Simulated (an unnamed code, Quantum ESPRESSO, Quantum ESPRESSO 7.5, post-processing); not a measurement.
**honeycomb AlP, 1 layer: response to a perpendicular field**

Aim: how honeycomb AlP, 1 layer screens a field along its normal, and what the field does to its bands.

Calculated with Quantum ESPRESSO 7.5; plane-wave DFT, PBE, SG15 norm-conserving pseudopotentials (geometry and cross-check by the unnamed code with PAW datasets; geometry under PBE).

This is a report of a sequence of runs, with most program output left out.

**1. Set-up**

The cell holds 2 atoms: 1 P and 1 Al. Its edges and angles: a = 3.940 Å, b = 3.940 Å, c = 17.300 Å, α = 90.0°, β = 90.0°, γ = 120.0°. It derives from AlP. Vacuum lies along c.

This sheet is a model structure: its symmetry is held, and its stability is not tested here.

**2. Geometry from the unnamed code**

The geometry comes first, from a plane-wave PAW code, so that the later runs on this slab share one structure.

The input, input.yaml:

```yaml
crystal:
  lattice:
    - [3.94, 0.0, 0.0]
    - [-1.97, 3.4121400909, 0.0]
    - [0.0, 0.0, 17.3]
  atoms:
    - { symbol: P, position: [0.6666666667, 0.3333333333, 0.4913294798] }
    - { symbol: Al, position: [0.3333333333, 0.6666666667, 0.5086705202] }
kpoints:
  mp_grid: { grid: [12, 12, 1] }
hamiltonian:
  xc: pbe
scf:
  occupations: { method: fermi_dirac, width: 0.05 }
  convergence: { dr2_threshold: 1.0e-08 }
efield:
  axis: 3
  dipole_correction: true
  ramp_position: 0.97
  ramp_width: 0.04
relax:
  f_tol: 0.01
  cell: { fix: [c, alpha, beta] }
output:
  write_potential: true
  write_density: true
  volumetric_format: npy
```

On the command line:

```
$ dft run input.yaml --threads 4 --pin off --max-ram 8192MiB --backend cpu --events-out ev --progress --plain --runs-dir out
```

It took 5.2 s on 4 threads of Arm Neoverse V2, shared host; peak memory 0.35 GiB; 19 s of CPU time.

Relaxation path:

| step | energy less that of the first step (eV) | largest force component (eV/Å) | pressure (GPa) | volume (Å³) |
| --- | --- | --- | --- | --- |
| 1 | 0.0000 | 0.1390 | -0.20 | 232.58 |
| 2 | -0.0045 | 0.1028 | -0.09 | 231.75 |
| 3 | -0.0116 | 0.0374 | -0.02 | 232.18 |
| 4 | -0.0139 | 0.0069 | 0.00 | 232.54 |
| 5 | -0.0140 | 0.0025 | -0.01 | 232.63 |
| 6* | -0.0140 | 0.0025 | -0.01 | 232.63 |

Relaxation steps marked * repeat the geometry before them on a plane-wave basis chosen anew for their cell, so energy and pressure can jump there.

Forces are held to the 6 operations that the run works with; a distortion that breaks them can't arise in this run.

| cell as run | before | after | change |
| --- | --- | --- | --- |
| a (Å) | 3.940 | 3.940 | +0.0 % |
| b (Å) | 3.940 | 3.940 | +0.0 % |

The atoms that moved most (Å, along periodic axes as changes of fractional coordinates times the final cell, across vacuum about the mean position):

| atom | dx | dy | dz | length |
| --- | --- | --- | --- | --- |
| P1 | 0.000 | 0.000 | 0.142 | 0.142 |
| Al2 | 0.000 | 0.000 | -0.142 | 0.142 |

The relaxed structure:

```cif
data_structure
_symmetry_space_group_name_H-M 'P 1'
_symmetry_Int_Tables_number 1
_cell_length_a 3.9404
_cell_length_b 3.9404
_cell_length_c 17.3000
_cell_angle_alpha 90.000
_cell_angle_beta 90.000
_cell_angle_gamma 120.000
_cell_volume 232.63
loop_
_atom_site_label
_atom_site_type_symbol
_atom_site_fract_x
_atom_site_fract_y
_atom_site_fract_z
_atom_site_occupancy
P1 P 0.66667 0.33333 0.49954 1
Al2 Al 0.33333 0.66667 0.50046 1
```

This step gave:

* free energy: -1293.3955 eV
* Fermi energy: -2.357 eV
* gap by band count: 2.312 eV
* symmetry operations: 6
* dipole along the normal: 0.003108 e·Å
* vacuum level at the upper face over a Fermi level inside the gap: 4.179 eV
* vacuum level at the lower face over a Fermi level inside the gap: 4.221 eV

**3. SCF with pw.x: no field**

The zero-field run is the reference. tefield and dipfield are on already, so that all runs share k-points and boundary.

Level of this step: plane-wave DFT, PBE, SG15 norm-conserving pseudopotentials (Quantum ESPRESSO 7.5).

The input, f0.in:

```
&control
  prefix = 'f0'
  outdir = './out'
  pseudo_dir = './pseudo'
  calculation = 'scf'
  tprnfor = .true.
  tefield = .true.
  dipfield = .true.
/
&system
  ibrav = 0
  nat = 2
  ntyp = 2
  ecutwfc = 60
  ecutrho = 240
  occupations = 'smearing'
  smearing = 'fd'
  degauss = 0.004
  edir = 3
  emaxpos = 0.97
  eopreg = 0.04
  eamp = 0.0
/
&electrons
  conv_thr = 1e-09
  mixing_beta = 0.4
  electron_maxstep = 120
  mixing_mode = 'plain'
/
ATOMIC_SPECIES
  P   30.9738  P_ONCV_PBE-1.2.upf
  Al  26.9815  Al_ONCV_PBE-1.2.upf
CELL_PARAMETERS angstrom
  3.94040892191004 0.00000000000000 0.00000000000000
  -1.97020446095502 3.41249422767295 0.00000000000000
  0.00000000000000 0.00000000000000 17.30000000000000
ATOMIC_POSITIONS crystal
  P   0.666666666667 0.333333333333 0.499544356160
  Al  0.333333333333 0.666666666667 0.500455643840
K_POINTS automatic
  12 12 1 0 0 0
```

On the command line:

```
$ OMP_NUM_THREADS=1 mpirun -n 4 pw.x -nk 4 -in f0.in > f0.out
```

Read from the output:

- free energy: -2062.8819 eV
- Fermi energy: -2.149 eV
- dipole along the normal: 0.003081 e·Å
- valence top, on the run's zero: -3.297 eV
- conduction bottom, on the run's zero: -1.009 eV
- gap by band count: 2.288 eV

The run needed 11 iterations to bring the estimated error under 1e-09 Ry.

**4. Electrostatic potential**

The vacuum level is read from the electrostatic potential (plot_num = 11), averaged over planes.

The input, f0.pot.in:

```
&inputpp
  prefix = 'f0'
  outdir = './out'
  filplot = 'f0.pot.dat'
  plot_num = 11
/
```

On the command line:

```
$ OMP_NUM_THREADS=1 mpirun -n 4 pp.x -in f0.pot.in > f0.pot.out
```

Numbers from this step:

- slope of the potential above: 8.25e-5 eV/Å
- upper vacuum line continued to the top atoms, over the valence top: 5.331 eV
- slope of the potential below: -6.03e-5 eV/Å
- lower vacuum line continued to the bottom atoms, over the valence top: 5.372 eV
- vacuum level at the upper face over the valence top of the mesh: 5.331 eV
- vacuum level at the lower face over the valence top of the mesh: 5.373 eV

The vacuum is flat to 0.1 meV/Å, so its level is well defined. Inside the slab the curve depends on the local part of the pseudopotentials; only the vacuum level has a meaning of its own.

**5. Band structure: no field**

A bands run reads the converged density and follows the path given under K_POINTS.

f0.bands.in is the input of step 3 with these lines changed:

```diff
@@ -1,7 +1,6 @@
 &control
-  prefix = 'f0'
+  prefix = 'f0.bands'
   outdir = './out'
   pseudo_dir = './pseudo'
-  calculation = 'scf'
-  tprnfor = .true.
+  calculation = 'bands'
   tefield = .true.
@@ -22,8 +21,9 @@
   eamp = 0.0
+  nbnd = 14
 /
 &electrons
-  conv_thr = 1e-09
+  conv_thr = 1e-07
   mixing_beta = 0.4
   electron_maxstep = 120
-  mixing_mode = 'plain'
+  mixing_mode = 'local-TF'
 /
@@ -39,3 +39,7 @@
   Al  0.333333333333 0.666666666667 0.500455643840
-K_POINTS automatic
-  12 12 1 0 0 0
+K_POINTS crystal_b
+4
+  0.0000000000 0.0000000000 0.0000000000 14
+  0.5000000000 0.0000000000 0.0000000000 14
+  0.3333333333 0.3333333333 0.0000000000 14
+  0.0000000000 0.0000000000 0.0000000000 1
```

On the command line:

```
$ cp -r out/f0.save out/f0.bands.save
$ cp out/f0.xml out/f0.bands.xml
$ OMP_NUM_THREADS=1 mpirun -n 4 pw.x -nk 4 -in f0.bands.in > f0.bands.out
```

Band numbers count within the set of bands kept for display. The electronic bands at the labelled points (eV, zero at the highest filled level of the SCF mesh; v1 is the highest filled band, c1 the lowest empty one):

| point | v3 | v2 | v1 | c1 | c2 | c3 | c4 |
| --- | --- | --- | --- | --- | --- | --- | --- |
| Γ | -1.89 | -0.95 | -0.95 | 2.29 | 4.42 | 4.55 | 4.55 |
| halfway | -3.43 | -1.53 | -1.30 | 2.92 | 4.53 | 4.77 | 6.13 |
| M | -5.28 | -1.96 | -0.31 | 2.32 | 2.60 | 6.83 | 7.29 |
| halfway | -5.17 | -2.81 | -0.18 | 2.65 | 3.77 | 6.23 | 6.86 |
| K | -5.07 | -3.49 | 0.00 | 2.63 | 5.43 | 5.85 | 6.36 |
| halfway | -3.73 | -2.03 | -1.12 | 4.00 | 4.23 | 4.52 | 5.46 |
| Γ | -1.89 | -0.95 | -0.95 | 2.29 | 4.42 | 4.55 | 4.55 |

Along this path the valence top lies at K and the conduction bottom at Γ.

**6. SCF with pw.x: field 0.1 V/Å**

eamp is the field in Hartree atomic units (1 a.u. = 51.42 V/Å). With dipfield on, it is the field in the vacuum beside an isolated sheet. The run starts from the density of the one before.

f1.in is the input of step 3 with these lines changed:

```diff
@@ -1,3 +1,3 @@
 &control
-  prefix = 'f0'
+  prefix = 'f1'
   outdir = './out'
@@ -21,3 +21,3 @@
   eopreg = 0.04
-  eamp = 0.0
+  eamp = 0.00194469
 /
@@ -28,2 +28,3 @@
   mixing_mode = 'plain'
+  startingpot = 'file'
 /
```

On the command line:

```
$ cp -r out/f0.save out/f1.save
$ OMP_NUM_THREADS=1 mpirun -n 4 pw.x -nk 4 -in f1.in > f1.out
```

This step gave:

* free energy: -2062.8834 eV
* Fermi energy: -2.099 eV
* dipole along the normal: 0.02571 e·Å
* valence top, on the run's zero: -3.284 eV
* conduction bottom, on the run's zero: -0.9958 eV

The dipole goes from 0.0031 to 0.0257 e Å, 0.2263 e Å per V/Å.

**7. Potential by pp.x**

The input, f1.pot.in:

```
&inputpp
  prefix = 'f1'
  outdir = './out'
  filplot = 'f1.pot.dat'
  plot_num = 11
/
```

On the command line:

```
$ OMP_NUM_THREADS=1 mpirun -n 4 pp.x -in f1.pot.in > f1.pot.out
```

Read from the output:

| Property | Result |
| --- | --- |
| slope of the potential above | 0.1001 eV/Å |
| upper vacuum line continued to the top atoms, over the valence top | 5.180 eV |
| slope of the potential below | 0.09993 eV/Å |
| lower vacuum line continued to the bottom atoms, over the valence top | 5.525 eV |

The slope in the vacuum is 0.100 eV/Å for an applied 0.10 V/Å, as it should be.

**8. Self-consistent run: field 0.2 V/Å**

f2.in is the input of step 6 with these lines changed:

```diff
@@ -1,3 +1,3 @@
 &control
-  prefix = 'f1'
+  prefix = 'f2'
   outdir = './out'
@@ -21,3 +21,3 @@
   eopreg = 0.04
-  eamp = 0.00194469
+  eamp = 0.00388938
 /
```

On the command line:

```
$ cp -r out/f0.save out/f2.save
$ OMP_NUM_THREADS=1 mpirun -n 4 pw.x -nk 4 -in f2.in > f2.out
```

Numbers from this step:

| Property | Result |
| --- | --- |
| free energy | -2062.8871 eV |
| Fermi energy | -2.068 eV |
| dipole along the normal | 0.04845 e·Å |
| valence top, on the run's zero | -3.271 eV |
| conduction bottom, on the run's zero | -0.9849 eV |
| gap by band count | 2.286 eV |

The dipole goes from 0.0031 to 0.0484 e Å, 0.2268 e Å per V/Å.

**9. Potential by pp.x**

The input, f2.pot.in:

```
&inputpp
  prefix = 'f2'
  outdir = './out'
  filplot = 'f2.pot.dat'
  plot_num = 11
/
```

On the command line:

```
$ OMP_NUM_THREADS=1 mpirun -n 4 pp.x -in f2.pot.in > f2.pot.out
```

This step gave:

| Quantity | Value |
| --- | --- |
| slope of the potential above | 0.2001 eV/Å |
| upper vacuum line continued to the top atoms, over the valence top | 5.031 eV |
| slope of the potential below | 0.1999 eV/Å |
| lower vacuum line continued to the bottom atoms, over the valence top | 5.679 eV |

The slope in the vacuum is 0.200 eV/Å for an applied 0.20 V/Å, as it should be.

**10. Bands along a path: field 0.2 V/Å**

f2.bands.in is the input of step 5 with these lines changed:

```diff
@@ -1,3 +1,3 @@
 &control
-  prefix = 'f0.bands'
+  prefix = 'f2.bands'
   outdir = './out'
@@ -20,3 +20,3 @@
   eopreg = 0.04
-  eamp = 0.0
+  eamp = 0.00388938
   nbnd = 14
```

On the command line:

```
$ cp -r out/f2.save out/f2.bands.save
$ cp out/f2.xml out/f2.bands.xml
$ OMP_NUM_THREADS=1 mpirun -n 4 pw.x -nk 4 -in f2.bands.in > f2.bands.out
```

Band numbers count within the set of bands kept for display. Electronic bands along the path, in eV, zero at the highest filled level of the SCF mesh; v1 is the highest filled band, c1 the lowest empty one:

| point | v3 | v2 | v1 | c1 | c2 | c3 | c4 |
| --- | --- | --- | --- | --- | --- | --- | --- |
| Γ | -1.89 | -0.95 | -0.95 | 2.29 | 4.25 | 4.55 | 4.55 |
| halfway | -3.43 | -1.53 | -1.30 | 2.92 | 4.51 | 4.73 | 5.65 |
| M | -5.28 | -1.96 | -0.31 | 2.32 | 2.60 | 6.79 | 7.17 |
| halfway | -5.17 | -2.81 | -0.18 | 2.65 | 3.77 | 6.23 | 6.84 |
| K | -5.07 | -3.49 | 0.00 | 2.63 | 5.43 | 5.85 | 6.36 |
| halfway | -3.73 | -2.03 | -1.12 | 4.00 | 4.23 | 4.52 | 5.34 |
| Γ | -1.89 | -0.95 | -0.95 | 2.29 | 4.25 | 4.55 | 4.55 |

Upper empty bands that drop with the field can be states of the vacuum, held by the sawtooth; they depend on the cell's width.

Along this path the valence top lies at K and the conduction bottom at Γ.

**11. SCF with pw.x: field 0.4 V/Å**

f3.in is the input of step 8 with these lines changed:

```diff
@@ -1,3 +1,3 @@
 &control
-  prefix = 'f2'
+  prefix = 'f3'
   outdir = './out'
@@ -21,3 +21,3 @@
   eopreg = 0.04
-  eamp = 0.00388938
+  eamp = 0.00777876
 /
```

On the command line:

```
$ cp -r out/f0.save out/f3.save
$ OMP_NUM_THREADS=1 mpirun -n 4 pw.x -nk 4 -in f3.in > f3.out
```

Read from the output:

```
free energy                          : -2062.9013 eV
Fermi energy                         : -2.052 eV
dipole along the normal              : 0.09383 e·Å
valence top, on the run's zero       : -3.251 eV
conduction bottom, on the run's zero : -0.9714 eV
gap by band count                    : 2.279 eV
```

The dipole goes from 0.0031 to 0.0938 e Å, 0.2269 e Å per V/Å.

**12. Electrostatic potential**

The input, f3.pot.in:

```
&inputpp
  prefix = 'f3'
  outdir = './out'
  filplot = 'f3.pot.dat'
  plot_num = 11
/
```

On the command line:

```
$ OMP_NUM_THREADS=1 mpirun -n 4 pp.x -in f3.pot.in > f3.pot.out
```

Numbers from this step:

```
slope of the potential above                                          : 0.4001 eV/Å
upper vacuum line continued to the top atoms, over the valence top    : 4.737 eV
slope of the potential below                                          : 0.3999 eV/Å
lower vacuum line continued to the bottom atoms, over the valence top : 5.993 eV
```

The slope in the vacuum is 0.400 eV/Å for an applied 0.40 V/Å, as it should be.

Each curve counts from the valence top of its own run.

The runs together. Potential energy against z:

| z (Å) | potential at 0 V/Å (eV) | potential at 0.1 V/Å (eV) | potential at 0.2 V/Å (eV) | potential at 0.4 V/Å (eV) |
| --- | --- | --- | --- | --- |
| 0 | 5.36 | 5.01 | 4.65 | 3.95 |
| 1 | 5.37 | 4.76 | 4.15 | 2.94 |
| 2 | 5.37 | 4.86 | 4.35 | 3.34 |
| 3 | 5.37 | 4.96 | 4.55 | 3.74 |
| 4 | 5.37 | 5.06 | 4.75 | 4.14 |
| 5 | 5.37 | 5.16 | 4.95 | 4.53 |
| 6 | 5.33 | 5.21 | 5.10 | 4.88 |
| 7 | 4.68 | 4.65 | 4.62 | 4.55 |
| 8 | -3.55 | -3.55 | -3.55 | -3.56 |
| 9 | -12.6 | -12.6 | -12.6 | -12.6 |
| 10 | 3.80 | 3.81 | 3.83 | 3.87 |
| 11 | 5.23 | 5.32 | 5.41 | 5.59 |
| 12 | 5.32 | 5.51 | 5.69 | 6.07 |
| 13 | 5.33 | 5.61 | 5.90 | 6.47 |
| 14 | 5.33 | 5.72 | 6.10 | 6.87 |
| 15 | 5.33 | 5.81 | 6.30 | 7.27 |
| 16 | 5.33 | 5.91 | 6.50 | 7.67 |
| 17 | 5.34 | 5.58 | 5.81 | 6.28 |

**13. Bands along a path: field 0.4 V/Å**

f3.bands.in is the input of step 10 with these lines changed:

```diff
@@ -1,3 +1,3 @@
 &control
-  prefix = 'f2.bands'
+  prefix = 'f3.bands'
   outdir = './out'
@@ -20,3 +20,3 @@
   eopreg = 0.04
-  eamp = 0.00388938
+  eamp = 0.00777876
   nbnd = 14
```

On the command line:

```
$ cp -r out/f3.save out/f3.bands.save
$ cp out/f3.xml out/f3.bands.xml
$ OMP_NUM_THREADS=1 mpirun -n 4 pw.x -nk 4 -in f3.bands.in > f3.bands.out
```

Band numbers count within the set of bands kept for display. The electronic bands at the labelled points (eV, zero at the highest filled level of the SCF mesh; v1 is the highest filled band, c1 the lowest empty one):

| point | v3 | v2 | v1 | c1 | c2 | c3 | c4 |
| --- | --- | --- | --- | --- | --- | --- | --- |
| Γ | -1.89 | -0.95 | -0.95 | 2.28 | 3.72 | 4.55 | 4.55 |
| halfway | -3.43 | -1.53 | -1.30 | 2.92 | 4.30 | 4.66 | 5.07 |
| M | -5.28 | -1.96 | -0.31 | 2.32 | 2.60 | 6.62 | 6.80 |
| halfway | -5.17 | -2.80 | -0.18 | 2.65 | 3.77 | 6.21 | 6.75 |
| K | -5.07 | -3.49 | 0.00 | 2.63 | 5.41 | 5.85 | 6.36 |
| halfway | -3.73 | -2.03 | -1.12 | 3.98 | 4.22 | 4.50 | 4.90 |
| Γ | -1.89 | -0.95 | -0.95 | 2.28 | 3.72 | 4.55 | 4.55 |

Upper empty bands that drop with the field can be states of the vacuum, held by the sawtooth; they depend on the cell's width.

Along this path the valence top lies at K and the conduction bottom at Γ.

**14. Valence density**

The density shows how far the electrons spill into the vacuum.

The input, f0.rho.in:

```
&inputpp
  prefix = 'f0'
  outdir = './out'
  filplot = 'f0.rho.dat'
  plot_num = 0
/
```

On the command line:

```
$ OMP_NUM_THREADS=1 mpirun -n 4 pp.x -in f0.rho.in > f0.rho.out
```

Numbers from this step:

- electrons by integration: 16.00 e

Mean over planes. Table of valence density, planar mean by z:

z (Å), valence density, planar mean (e/Å³) and a bar:
```
      4.5       0.00 
      5.0       0.00 
      5.5       0.00 
      6.0       0.00 
      6.5       0.01 
      7.0       0.03 #
      7.5       0.09 ###
      8.0       0.26 ########
      8.5       1.04 ##############################
      9.0       0.70 ####################
      9.5       0.17 #####
     10.0       0.06 ##
     10.5       0.02 
     11.0       0.00 
     11.5       0.00 
     12.0       0.00 
     12.5       0.00
```

Valence density in the ca plane at fractional y = 0.333, with atoms of P within 0.2 Å of it. It is the smooth field of the valence electrons, not physical close to the nuclei.

Values in e/Å³, 6 rows by 16 columns, each cell a mean:
```
0.00 0.00 0.00 0.00 0.00 0.00 0.04 0.39 0.47 0.08 0.00 0.00 0.00 0.00 0.00 0.00
0.00 0.00 0.00 0.00 0.00 0.00 0.07 0.47 0.46 0.13 0.01 0.00 0.00 0.00 0.00 0.00
0.00 0.00 0.00 0.00 0.00 0.00 0.07 0.50 0.53 0.12 0.01 0.00 0.00 0.00 0.00 0.00
0.00 0.00 0.00 0.00 0.00 0.00 0.03 0.28 0.35 0.06 0.00 0.00 0.00 0.00 0.00 0.00
0.00 0.00 0.00 0.00 0.00 0.00 0.02 0.11 0.14 0.03 0.00 0.00 0.00 0.00 0.00 0.00
0.00 0.00 0.00 0.00 0.00 0.00 0.02 0.14 0.17 0.04 0.00 0.00 0.00 0.00 0.00 0.00
```
Columns run along c (17.3 Å), rows up along a (3.9 Å). Atoms in or near the plane, at fractional coordinates: P at (0.50, 0.67).

The density integrates to 16.000 electrons, as the 16 of the input ask.

**15. Density by pp.x**

The input, f2.rho.in:

```
&inputpp
  prefix = 'f2'
  outdir = './out'
  filplot = 'f2.rho.dat'
  plot_num = 0
/
```

On the command line:

```
$ OMP_NUM_THREADS=1 mpirun -n 4 pp.x -in f2.rho.in > f2.rho.out
```

**16. Charge moved by a field of 0.2 V/Å**

Read from the output:

```
largest charge moved across a plane : 0.001071 e/Å²
dipole step                         : -0.6105 eV
```

The planar mean by z:

| z (Å) | planar mean (e/Å³) |
| --- | --- |
| 2.0 | 2.4e-8 |
| 2.5 | 7.9e-8 |
| 3.0 | 2.5e-7 |
| 3.5 | 8.1e-7 |
| 4.0 | 2.6e-6 |
| 4.5 | 7.7e-6 |
| 5.0 | 2.2e-5 |
| 5.5 | 5.9e-5 |
| 6.0 | 1.5e-4 |
| 6.5 | 3.3e-4 |
| 7.0 | 6.1e-4 |
| 7.5 | 7.3e-4 |
| 8.0 | 2.4e-4 |
| 8.5 | -5.7e-5 |
| 9.0 | 6.0e-5 |
| 9.5 | -5.4e-4 |
| 10.0 | -7.4e-4 |
| 10.5 | -4.9e-4 |
| 11.0 | -2.3e-4 |
| 11.5 | -9.4e-5 |
| 12.0 | -3.5e-5 |
| 12.5 | -1.2e-5 |
| 13.0 | -3.9e-6 |
| 13.5 | -1.2e-6 |
| 14.0 | -3.5e-7 |
| 14.5 | -9.9e-8 |
| 15.0 | -2.7e-8 |

Table of running integral, electrons below z by z:

z (Å), running integral, electrons below z (e/Å²) and a bar:
```
      2.5    0.00000 
      3.0    0.00000 
      3.5    0.00000 
      4.0    0.00000 
      4.5    0.00000 
      5.0    0.00001 
      5.5    0.00003 #
      6.0    0.00009 ##
      6.5    0.00021 ######
      7.0    0.00046 #############
      7.5    0.00082 #######################
      8.0    0.00106 ##############################
      8.5    0.00105 #############################
      9.0    0.00107 ##############################
      9.5    0.00093 ##########################
     10.0    0.00057 ################
     10.5    0.00027 ########
     11.0    0.00011 ###
     11.5    0.00004 #
     12.0    0.00001 
     12.5    0.00000 
     13.0    0.00000 
     13.5    0.00000 
     14.0    0.00000 
     14.5    0.00000
```

**17. Polarisability from the dipole between 0 and 0.1 V/A**

Read from the output:

* change of slope in the vacuum: 0.09999 eV/Å
* polarisability a cell: 3.259 Å³
* sheet polarisability 4πα/A: 3.046 Å

Table of change of the potential energy, second field less first by z:

| z (Å) | change of the potential energy, second field less first (eV) |
| --- | --- |
| 0.0 | -0.356 |
| 0.5 | -0.662 |
| 1.0 | -0.612 |
| 1.5 | -0.562 |
| 2.0 | -0.512 |
| 2.5 | -0.462 |
| 3.0 | -0.412 |
| 3.5 | -0.362 |
| 4.0 | -0.312 |
| 4.5 | -0.262 |
| 5.0 | -0.213 |
| 5.5 | -0.163 |
| 6.0 | -0.115 |
| 6.5 | -0.0711 |
| 7.0 | -0.0343 |
| 7.5 | -0.0110 |
| 8.0 | -0.00295 |
| 8.5 | -8.3e-4 |
| 9.0 | 0.00171 |
| 9.5 | 0.00464 |
| 10.0 | 0.0186 |
| 10.5 | 0.0483 |
| 11.0 | 0.0890 |
| 11.5 | 0.135 |
| 12.0 | 0.184 |
| 12.5 | 0.234 |
| 13.0 | 0.283 |
| 13.5 | 0.333 |
| 14.0 | 0.383 |
| 14.5 | 0.433 |
| 15.0 | 0.483 |
| 15.5 | 0.533 |
| 16.0 | 0.583 |
| 16.5 | 0.633 |
| 17.0 | 0.232 |

**18. Dipole against field**

The dipole along the normal, dipole moment by applied field:

| applied field (V/Å) | dipole along the normal, dipole moment (e·Å) |
| --- | --- |
| 0.000 | 0.00308 |
| 0.100 | 0.0257 |
| 0.200 | 0.0484 |
| 0.400 | 0.0938 |

[end of part 1 of 2]

[Logs are printed without paths, hosts, clocks, repeated set-up lines and the standing remarks that a program may print on its own settings, such as how far it seeks lower states.]

[Hosts, paths, dates, database ids (printed as entryN), source tags and the programs' standing remarks are cut or masked in the printed files.]

[Maps of the electrostatic potential energy from the unnamed code leave out the sawtooth potential of an applied field or a dipole correction, so their vacuum need not be flat; planar profiles and work functions include it.]
